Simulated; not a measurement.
## Random wurtzite alloy of AlN and GaN (72 atoms): a reference run and its variants

The cell holds 72 atoms: 22 Ga, 36 N and 14 Al. Its edges and angles: a = 9.477 Å, b = 9.477 Å, c = 10.212 Å, α = 90.0°, β = 90.0°, γ = 120.0°. It derives from AlN and GaN. Wurtzite AlN, 3 x 3 x 2 conventional cells, 22 of 36 Al sites given to Ga at random (x = 0.611), lattice by Vegard's rule (a = 3.159 Å, c = 5.106 Å); not relaxed, displaced by a Gaussian of 0.02 Å.

Geometry: as built.

Reference run: Kohn-Sham DFT, PBE, PAW (set soft_2), plane waves, cutoff 420 eV, Γ point, fermi-dirac smearing of 0.025 eV.

| Item | Value |
| --- | --- |
| r.m.s. force component | 0.6079 eV/Å |
| pressure | 5.704 GPa |
| gap (highest filled to lowest empty level) | 2.67 eV |
| SCF cycles | 8 |
| time | 17 s on 4 threads of Arm Neoverse V1, shared host |

**Question.** The same geometry is run again with each of these changes. How far do the results move, and how long does each run take?
- functional r2SCAN (500 eV)
- dispersion D3(BJ)+ATM
- functional PBEsol
- cutoff 350 eV
- cutoff 200 eV
- spin polarised
- support functions low
- k-mesh 2×2×2

Differences are against the plane-wave reference (Kohn-Sham DFT, PBE, PAW (set soft_2), plane waves), whose r.m.s. force component is 0.608 eV/Å. Energies are set beside the reference only for runs with its functional, potentials and electron count. The program adds a Pulay correction for the finite basis to its stress, so pressure follows the cutoff otherwise than in a code without one. Times are for 4 threads of Arm Neoverse V1, shared host. The reference's time includes grids, which some other runs skip.

```
                       run  Δ force, r.m.s. (meV/Å)  share of r.m.s. force (%)  Δ energy (meV/atom)  Δ pressure (GPa)  Δ gap (eV)  cycles     time  host memory (GiB)
                 reference                        -                          -                    -                 -           -       8     17 s                1.1
functional r2SCAN (500 eV)                     23.1                       3.80                    -             -5.60       0.483       9     40 s                2.3
     dispersion D3(BJ)+ATM                    0.814                      0.134                    -             -3.41           0       8     15 s                1.0
         functional PBEsol                     61.7                       10.2                    -             -5.21     -0.0664       8     14 s                1.1
             cutoff 350 eV                     3.76                      0.618                 32.2            -0.285     -0.0087       8     12 s               0.88
             cutoff 200 eV                      109                       18.0                 4529              13.7      -0.761      11    7.3 s               0.55
          spin polarised §                    0.017                     0.0028                    0           -1.0e-4           0      13     22 s                1.5
     support functions low                    0.497                     0.0818                -3.81           -0.0168      0.0026      13  3.5 min                2.3
              k-mesh 2×2×2                     25.4                       4.18                -63.0            -0.166      0.0264       8  1.9 min                5.3
```

§ No starting moments were typed, so this run doesn't test for magnetism.

Among the changes of functional, dispersion, potentials or spin set against this reference that can be judged, functional PBEsol moves the forces most, by 62 meV/Å r.m.s. (10 %). Left aside, for changing more than the model or being in doubt: spin polarised (0.017 meV/Å). Among numerical settings the force difference runs from 0.50 meV/Å (support functions low) to 109 meV/Å (cutoff 200 eV). The tighter setting k-mesh 2×2×2 moves forces by 4.2 %, so the reference isn't converged in that respect. At 72 atoms the run with support functions low takes roughly 12 times the time of plane waves (whose run also made extra analyses, so the like-for-like ratio is larger), in 13 SCF cycles against 8. Differences between support functions and plane waves include what basis error the plane-wave run still has. 

[Logs are printed without paths, hosts, clocks, repeated set-up lines and the standing remarks that a program may print on its own settings, such as how far it seeks lower states.]

[Hosts, paths, dates, database ids (printed as entryN), source tags and the programs' standing remarks are cut or masked in the printed files.]
